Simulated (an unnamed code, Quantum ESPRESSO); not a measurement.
# Mode couplings of AlRh in the L11 ordering in a second program, part 5 of 6

Each step names its level of theory.

So far, highest frequency, solved or plainly interpolated (cm⁻¹): step 4 (phonons and couplings with ph.x: cold smearing of 0.2 eV) 348. The relaxed cell has a = 2.839, c = 11.853 Å (conventional setting).

The structure was built from a prototype and need not be the compound's stable phase.

## 7. Coupling and resistivity: cold smearing of 0.2 eV

The cheapest meshes give a first estimate and the cost of a run.

This step: DFT PBEsol, scalar-relativistic, plane waves, PAW (unnamed code).

The input, input.yaml:

```yaml
crystal:
  lattice:
    - [3.6196073641, 1.6119566813, 1.6119566813]
    - [1.6119566813, 3.6196073641, 1.6119566813]
    - [1.6119566813, 1.6119566813, 3.6196073641]
  atoms:
    - { symbol: Al, position: [0.0, 0.0, 0.0] }
    - { symbol: Rh, position: [0.5, 0.5, 0.5] }
kpoints:
  mp_grid: { grid: [6, 6, 6] }
hamiltonian:
  xc: pbesol
scf:
  occupations: { method: cold, width: 0.2 }
output:
  eigenvalues: true
phonons:
  method: dfpt
  qmesh: [2, 2, 2]
  temperatures: { t_max: 1000, t_step: 50 }
  qpath:
    path:
      - [[0.0, 0.0, 0.0], [0.5, 0.5, 0.5], [0.80464562, 0.19535438, 0.5]]
      - [[0.5, -0.19535438, 0.19535438], [0.5, 0.0, 0.0], [0.0, 0.0, 0.0], [0.34767719, -0.34767719, 0.0]]
      - [[0.65232281, 0.0, 0.34767719], [0.5, 0.0, 0.5], [0.0, 0.0, 0.0]]
    npoints: 10
  electrical_resistivity:
    mesh: [12, 12, 12]
    temperatures: [20.0, 50.0, 77.0, 100.0, 150.0, 200.0, 300.0, 400.0, 600.0, 800.0]
  electron_occupations: "off"
```

The run is started by

```console
$ dft run input.yaml --threads 4 --pin off --max-ram 8192MiB --backend cpu --events-out ev --progress --plain --runs-dir out
```

Numbers of over 12 decimals in the logs are rounded to 6 here.

Output:

```text
[...]
Crystal: 2 atoms, lattice volume = 27.584 Å³
Basis set: ecut = 420 eV, 535 PW (Γ), exchange–correlation on 60×60×60 points (8 copies of the dense FFT grid, shifted against one another)
Bands: 14, of which v1, the nominal top of the filled ones, is band 10 counted from 1 (9 counted from 0)
Symmetry: 12 space group operations
k-points: 32 of 216
[...]
SCF iter   1: F=—  HF=-6864.725598 eV  |F-HF|=—  |Δ(HF+E_count)|=         —  Δρ=7.04e-3  dr2=5.74e-3  ethr=1.77e-3  ⟨swp⟩=4.2  Hψ=2129  notcnv=0
[...]
SCF iter   7: F=-6864.725204 eV  HF=-6864.725204 eV  |F-HF|=9.09e-13  |Δ(HF+E_count)|=  4.55e-12  S|Δr|=    0.00e0  Δρ=8.00e-8  dr2=9.25e-13  ethr=1.00e-12  ⟨swp⟩=5.1  Hψ=1758  notcnv=0
SCF 1 converged in 7 iterations: F = -6864.725204 eV  dr2 = 9.25e-13
[...]
iter 1 solved again at ethr=2.23e-8 eV; its pass at ethr=3.10e-3 eV (dr2=4.47e-6 eV) is discarded
SCF iter   1: F=—  HF=-6864.725204 eV  |F-HF|=—  |Δ(HF+E_count)|=         —  Δρ=3.88e-7  dr2=1.98e-11  ethr=2.23e-8  ⟨swp⟩=3.0  Hψ=3414  notcnv=0
eigensolver tolerance schedule: the retry pair's looser diagonalisation over-reported the residual by 225842.14 of it (diagonalisation noise at an unbounded share of the residual, at the tolerance the schedule requests for it); recorded, not acted on — ethr = c·dr2/N_el stays at c = 1.0e-1
[...]
SCF iter   2: F=—  HF=-6864.725204 eV  |F-HF|=—  |Δ(HF+E_count)|=   2.83e-7  S|Δr|=    0.00e0  Δρ=2.28e-7  dr2=6.41e-12  ethr=1.00e-12  ⟨swp⟩=2.8  Hψ=2160  notcnv=0
SCF iter   3: F=-6864.725204 eV  HF=-6864.725204 eV  |F-HF|=1.82e-12  |Δ(HF+E_count)|=  1.82e-12  S|Δr|=    0.00e0  Δρ=1.40e-7  dr2=1.93e-12  ethr=1.00e-12  ⟨swp⟩=1.0  Hψ=1024  notcnv=0
SCF 2 converged in 3 iterations: F = -6864.725204 eV  dr2 = 1.93e-12
phonons: the bands overlap, so this run is a metal and interpolates without the dipole-dipole term. If the crystal is really an insulator or semiconductor, its LO-TO splitting is missing
NSCF: frozen V_eff on 32 k-points
[...]
DFPT response loops at q = (0, 0, 0) (fractional): preconditioner auto → Kerker (q_TF=auto, 2.586 Å⁻¹) (partly filled bands, converged f_vac=0.000); β = 1.00, the filter's whole step (`scf.mixing.beta` (0.50) is not read by the response loops under this deck's `scf.mixing.preconditioner`; to damp them name `kerker` or `kerker_dos`, under which they read `scf.mixing.beta`, and type it under 1.00, their step now; both keys bind the ground state too); Broyden in place of MSR1
[...]
SCF iter   1: F=—  HF=-6864.725598 eV  |F-HF|=—  |Δ(HF+E_count)|=         —  Δρ=7.04e-3  dr2=5.74e-3  ethr=1.77e-3  ⟨swp⟩=4.2  Hψ=2129  notcnv=0
[...]
SCF iter   7: F=-6864.725204 eV  HF=-6864.725204 eV  |F-HF|=1.82e-12  |Δ(HF+E_count)|=  9.09e-12  S|Δr|=    0.00e0  Δρ=7.98e-8  dr2=9.23e-13  ethr=1.00e-12  ⟨swp⟩=2.7  Hψ=935  notcnv=0
SCF 3 converged in 7 iterations: F = -6864.725204 eV  dr2 = 9.23e-13
[...]
SCF converged after 7 iterations
Stability not checked: this state was not tested for a lower state beside it, because cold or Methfessel-Paxton smearing, or corrected tetrahedra, fill the levels in a way that the test cannot read (fill_not_monotonic; see scf.lower_state_search)
Free energy (F): -6864.725204 eV
[...]
Internal energy: -6864.740034 eV  (E = F + TS)
E sigma→0 (E₀):  -6864.730147 eV
Entropy (-TS):   0.014830 eV (7.415 meV/atom)
Fermi energy:    15.512369 eV
Step filling:    the computed levels leave a gap of 0.2586 eV = 1.3 smearing widths at the electron count; against every level under it full and every level over it empty, smearing changes F+E_penalty+E_count by +8.806 meV and its σ→0 estimate by +3.862 meV
[...]
--- Band table (eV; the first three rows and the last of 32) ---
  k-point 0: bands = [... 6 lower, 13.2457, 13.2457, 14.5170, 14.5170, 14.8963, 20.8979, 28.1154, 28.1154]
  k-point 1: bands = [... 6 lower, 12.6843, 12.9967, 13.8157, 14.3171, 16.8291, 21.2336, 23.9292, 26.7994]
  k-point 2: bands = [... 6 lower, 12.0024, 13.2132, 13.8927, 15.2272, 17.8982, 19.7789, 22.6661, 25.9298]
  k-point 31: bands = [... 6 lower, 12.6276, 13.2316, 13.2316, 14.6653, 14.6653, 24.8636, 27.8059, 27.8059]
--- Phonons (Γ-DFPT): 2 representative perturbations + reference (Σ response iterations 9) ---
  ASR residual: 2.398e-5 → 0.000e0 eV/Å²; symmetrization residual: 2.135e-7 eV/Å²
  ASR residual per site (eV/Å²): 1.32e-5 2.40e-5
  Γ frequencies (cm⁻¹): 0.00 0.00 0.00 189.03 189.03 338.74
--- Phonons (arbitrary-q DFPT): 4 irreducible q on the 2×2×2 mesh ---
  q = [0.0000, 0.0000, 0.0000] (star 1, of the zone-centre solve; hermiticity 8.75e-8, symmetrization 5.94e-13): 0.00 0.00 0.00 189.03 189.03 338.74
  q = [0.0000, 0.0000, -0.5000] (star 3, 4 solved perturbations in 360 linear systems a pass and spin channel, the states on 112 of 216 k-point pairs; hermiticity 5.81e-9, symmetrization 8.19e-14): 143.03 147.92 205.66 243.81 323.92 333.30
[...]
q = [-0.5000, -0.5000, -0.5000] (star 1, 2 solved perturbations on 68 of 216 k-point pairs; hermiticity 3.08e-13, symmetrization 3.99e-13): 67.19 67.19 172.66 187.23 187.23 403.69
  sum rule: each row above includes the acoustic sum rule's correction from the zone centre's row sums; it moved no ω² by more than (0.45 cm⁻¹)²
  mesh force constants: q→R imaginary residual 2.52e-17; ASR residual 2.398e-5 → 0.000e0 eV/Å²; symmetrization residual 7.105e-15 eV/Å²
  interpolated dispersion: 73 rows × 6 modes
  density of states and harmonic sums: on the 26×26×26 q-mesh, interpolated from the force constants of a 2×2×2 supercell (no non-analytic term)
  largest difference from the sums on the solved wave vectors: F 6.03e-2 eV, S 9.26e-5 and C_V 3.23e-5 eV/K
  zero-point energy: 0.078504 eV/cell   skipped modes (ω ≤ 0): 3   left out of the sums: 2.84e-5 of the cell's modes: C_V's classical limit lies that fraction below 3 k_B per atom; for a crystal, a wire or a layer, F and S can be off by more, and a phonons.interpolated_qmesh denser along its periods is the remedy for the sampling
--- Electrical resistivity: potentials and phonons of a 2×2×2 supercell ---
  scattering by harmonic phonons alone, with no dipole-dipole term; scattering by other electrons, impurities, surfaces and spin disorder is left out, and so is spin–orbit coupling
  the resistivity is that of a variational response, whose dependence on the energy is improved iteratively
  at the Fermi level of each mesh (of a tensor a third of its trace):
           mesh   spin    states/(eV spin)  plasma energy (eV)         λ      λ_tr    ħω_log (meV)
       12×12×12                     0.6645              6.9136    0.5389    0.5537          17.790
          6×6×6                     0.6715              6.5020    0.5498    0.5868          18.138
          3×3×3                     0.6558              6.9188    0.6446    0.7576          18.801
  resistivity on the deck's mesh, µΩ·cm:
     T (K)       trace/3  mesh converged            xx            yy            zz    lowest order   relaxation time
     20.00     8.9321e-3              no     8.9321e-3     8.9321e-3     8.9321e-3       2.4686e-2         1.1894e-2
     50.00     5.3808e-1              no     5.3808e-1     5.3808e-1     5.3808e-1       7.8134e-1         5.4050e-1
     77.00      1.7681e0              no      1.7681e0      1.7681e0      1.7681e0        2.1032e0          1.6716e0
    100.00      3.0217e0              no      3.0217e0      3.0217e0      3.0217e0        3.3632e0          2.8221e0
    150.00      5.8197e0              no      5.8197e0      5.8197e0      5.8197e0        6.1618e0          5.4419e0
    200.00      8.5473e0              no      8.5473e0      8.5473e0      8.5473e0        8.9194e0          8.0293e0
    300.00      1.3817e1              no      1.3817e1      1.3817e1      1.3817e1        1.4312e1          1.3046e1
    400.00      1.8983e1              no      1.8983e1      1.8983e1      1.8983e1        1.9637e1          1.7964e1
    600.00      2.9226e1              no      2.9226e1      2.9226e1      2.9226e1        3.0240e1          2.7721e1
    800.00      3.9351e1              no      3.9351e1      3.9351e1      3.9351e1        4.0775e1          3.7369e1
  mean free path at 20 K (of a tensor a third of its trace): 17766 nm by what each carries, 8600 by the Fermi surface alone
[...]
Hall coefficient in a weak field at 50 K (a third of the trace): -7.140e-11 m³/C (as a tensor it moves by 42.6 % between the two finest meshes); by each state's relaxation time: -6.889e-11 m³/C; by a constant relaxation time: (none: it, or that of a finer mesh, parts from a neighbouring mesh's by over half of the finer one's)
[...]
the resistivity times a path that all electrons share, by the Fermi surface of the deck's mesh alone (a third of the trace): 7.155e-16 Ω·m²
  not converged in the mesh (λ; λ_tr; the resistivity at 20 K by 5.43 %; the resistivity at 50 K by 17.79 %; the resistivity at 77 K by 22.07 %; the resistivity at 100 K by 24.26 %; the resistivity at 150 K by 26.39 %; the resistivity at 200 K by 26.93 %; the resistivity at 300 K by 26.48 %; the resistivity at 400 K by 25.39 %; the resistivity at 600 K by 23.08 %; the resistivity at 800 K by 21.28 %): between neighbo [...]
  vibrations of 8 cells: unjudged by the run; compare a larger repeat
  the changes of the potential over all sites missed a rigid shift's by 0.00 % (the site terms' by 0.00 %)
  between the force constants' wavevectors the phonons are obtained by Fourier interpolation alone: phonons.electron_occupations is off
```

Elapsed: 58 s, on 4 threads of Arm Neoverse V1, shared host; peak memory 0.63 GiB.

Numbers from this step:

- zero point energy: 0.07850 eV/cell
- share of imaginary modes in the plain interpolation between solved wavevectors: 0
- highest frequency, solved or plainly interpolated: 403.7 cm⁻¹
- Debye temperature (second moment): 425 K
- resistivity at 300 K: 13.82 μΩ cm, mean of the axes
- coupling constant λ: 0.5389
- density of states at the Fermi level: 0.6645 states/eV a spin and cell
- log mean phonon energy ħω_log: 17.79 meV
- transport coupling constant λ_tr: 0.5537, 0.5537, 0.5537 (xx, yy, zz)
- Drude plasma energy: 6.914, 6.914, 6.914 eV (xx, yy, zz)
- resistivity times mean free path: 7.155, 7.155, 7.155 × 10⁻¹⁶ Ω m² (xx, yy, zz)
- second-moment phonon energy ħω₂: 21.75 meV, from the broadened α²F curve
- coupling λ by branch: 0.148, 0.175, 0.115, 0.0235, 0.0496, 0.0276 (branches by rank of frequency)

Solved on the 2×2×2 mesh alone; all other wavevectors are interpolated. Phonon branches along the path, in cm⁻¹:

| point | branch 1 | branch 2 | branch 3 | branch 4 | branch 5 | branch 6 |
| --- | --- | --- | --- | --- | --- | --- |
| Γ | 0 | 0 | 0 | 189 | 189 | 339 |
| halfway | 49 | 49 | 130 | 188 | 188 | 370 |
| T | 67 | 67 | 173 | 187 | 187 | 404 |
| halfway | 111 | 119 | 156 | 222 | 279 | 360 |
| H2 | 139 | 146 | 175 | 282 | 316 | 320 |
| jump to H0 | 139 | 146 | 175 | 282 | 316 | 320 |
| halfway | 140 | 151 | 195 | 277 | 318 | 320 |
| L | 143 | 148 | 206 | 244 | 324 | 333 |
| halfway | 99 | 108 | 151 | 216 | 266 | 333 |
| Γ | 0 | 0 | 0 | 189 | 189 | 339 |
| halfway | 90 | 126 | 168 | 236 | 281 | 326 |
| S0 | 139 | 148 | 176 | 291 | 307 | 321 |
| jump to S2 | 139 | 148 | 176 | 291 | 307 | 321 |
| halfway | 122 | 138 | 153 | 257 | 317 | 334 |
| F | 110 | 112 | 156 | 240 | 319 | 341 |
| halfway | 82 | 89 | 153 | 220 | 269 | 336 |
| Γ | 0 | 0 | 0 | 189 | 189 | 339 |

The phonon branches as a text plot (rows in cm⁻¹; labels by their first letter):

```
    395 |    ****
    378 |   *    **
    362 |  *       *
    345 |**         **              ******           ****    ****
    328 |             **    ********      *****   ***   *****
    311 |            *******    **             *********  *
    294 |           *   ***                   *  **        *
    278 |          *       *                **  *  *
    261 |         *   **    *     *        *   *    *       *
    244 |            *       ****  *        ***      *****   *
    227 |        * **            *  *     **              *** *
    210 |       * *          ***  ** *   **                  ***
    193 |*********        ***   **  ******     ***             **
    177 |     **        **                  ***   *
    160 |    *  ********                        ** **********
    143 |   *        ************ *        *  ** ****        *
    126 |          ***           * *      * **  *   **
    109 |  *      **              *        *  **      *****   *
     93 | *      **               ***       **             **
     76 |      **                  ***   ***                ** *
     59 |   ***                     *    **                   *
     42 |  *                         ** **                     **
     25 |**                           * *                       *
      8 |*                             *
         Γ    T        H|H    L        Γ         S|S   F        Γ
```

The Eliashberg function α²F has structure finer than the step of the table below, so its rows give means over 1 meV, whole bins alone (the curve runs from 0.196 to 49.9 meV). Peaks (meV: height): α²F 17.0: 0.453, 18.6: 0.579, 39.7: 0.272; α²F tr 17.0: 0.521, 18.6: 0.633, 39.7: 0.335.

Table of Eliashberg function α²F by phonon energy; means over each step:

| phonon energy (meV) | α²F | α²F tr |
| --- | --- | --- |
| 1 | 6.6e-6 | 0 |
| 2 | 1.6e-4 | 5.4e-5 |
| 3 | 7.7e-4 | 2.9e-4 |
| 4 | 0.00265 | 0.00133 |
| 5 | 0.00644 | 0.00381 |
| 6 | 0.0109 | 0.00679 |
| 7 | 0.0192 | 0.0127 |
| 8 | 0.0356 | 0.0280 |
| 9 | 0.0595 | 0.0537 |
| 10 | 0.0784 | 0.0708 |
| 11 | 0.0985 | 0.0886 |
| 12 | 0.130 | 0.122 |
| 13 | 0.170 | 0.171 |
| 14 | 0.248 | 0.276 |
| 15 | 0.296 | 0.344 |
| 16 | 0.340 | 0.394 |
| 17 | 0.401 | 0.455 |
| 18 | 0.408 | 0.448 |
| 19 | 0.356 | 0.389 |
| 20 | 0.223 | 0.248 |
| 21 | 0.175 | 0.189 |
| 22 | 0.153 | 0.161 |
| 23 | 0.144 | 0.150 |
| 24 | 0.0925 | 0.0928 |
| 25 | 0.0356 | 0.0304 |
| 26 | 0.0236 | 0.0175 |
| 27 | 0.0313 | 0.0249 |
| 28 | 0.0410 | 0.0346 |
| 29 | 0.0523 | 0.0457 |
| 30 | 0.0708 | 0.0637 |
| 31 | 0.0758 | 0.0680 |
| 32 | 0.0803 | 0.0713 |
| 33 | 0.0797 | 0.0706 |
| 34 | 0.0798 | 0.0708 |
| 35 | 0.0814 | 0.0725 |
| 36 | 0.0790 | 0.0734 |
| 37 | 0.0694 | 0.0711 |
| 38 | 0.126 | 0.122 |
| 39 | 0.231 | 0.242 |
| 40 | 0.183 | 0.219 |
| 41 | 0.108 | 0.127 |
| 42 | 0.0699 | 0.0698 |
| 43 | 0.0550 | 0.0386 |
| 44 | 0.0541 | 0.0355 |
| 45 | 0.0520 | 0.0336 |
| 46 | 0.0492 | 0.0304 |
| 47 | 0.0450 | 0.0263 |
| 48 | 0.0403 | 0.0212 |
| 49 | 0.0312 | 0.0139 |

The crystal's axes do not lie along x, y and z, so these columns mix them; the principal values at 300 K are 8.66, 16.4 and 16.4 μΩ cm. Resistivity, by row:

| T (K) | ρ_xx (μΩ cm) | ρ_yy | ρ_zz | ρ by Ziman's lowest order, mean | ρ by relaxation times, mean | within 2 % of the coarser mesh |
| --- | --- | --- | --- | --- | --- | --- |
| 20 | 0.008932 | 0.008932 | 0.008932 | 0.02469 | 0.01189 | no |
| 50 | 0.5381 | 0.5381 | 0.5381 | 0.7813 | 0.5405 | no |
| 77 | 1.768 | 1.768 | 1.768 | 2.103 | 1.672 | no |
| 100 | 3.022 | 3.022 | 3.022 | 3.363 | 2.822 | no |
| 150 | 5.82 | 5.82 | 5.82 | 6.162 | 5.442 | no |
| 200 | 8.547 | 8.547 | 8.547 | 8.919 | 8.029 | no |
| 300 | 13.82 | 13.82 | 13.82 | 14.31 | 13.05 | no |
| 400 | 18.98 | 18.98 | 18.98 | 19.64 | 17.96 | no |
| 600 | 29.23 | 29.23 | 29.23 | 30.24 | 27.72 | no |
| 800 | 39.35 | 39.35 | 39.35 | 40.78 | 37.37 | no |

(Part 5 of 6 ends here.)

[Logs are printed without paths, hosts, clocks, repeated set-up lines and the standing remarks that a program may print on its own settings, such as how far it seeks lower states.]

[Hosts, paths, dates, database ids (printed as entryN), source tags and the programs' standing remarks are cut or masked in the printed files.]

[This study's Quantum ESPRESSO runs used version 7.5.]
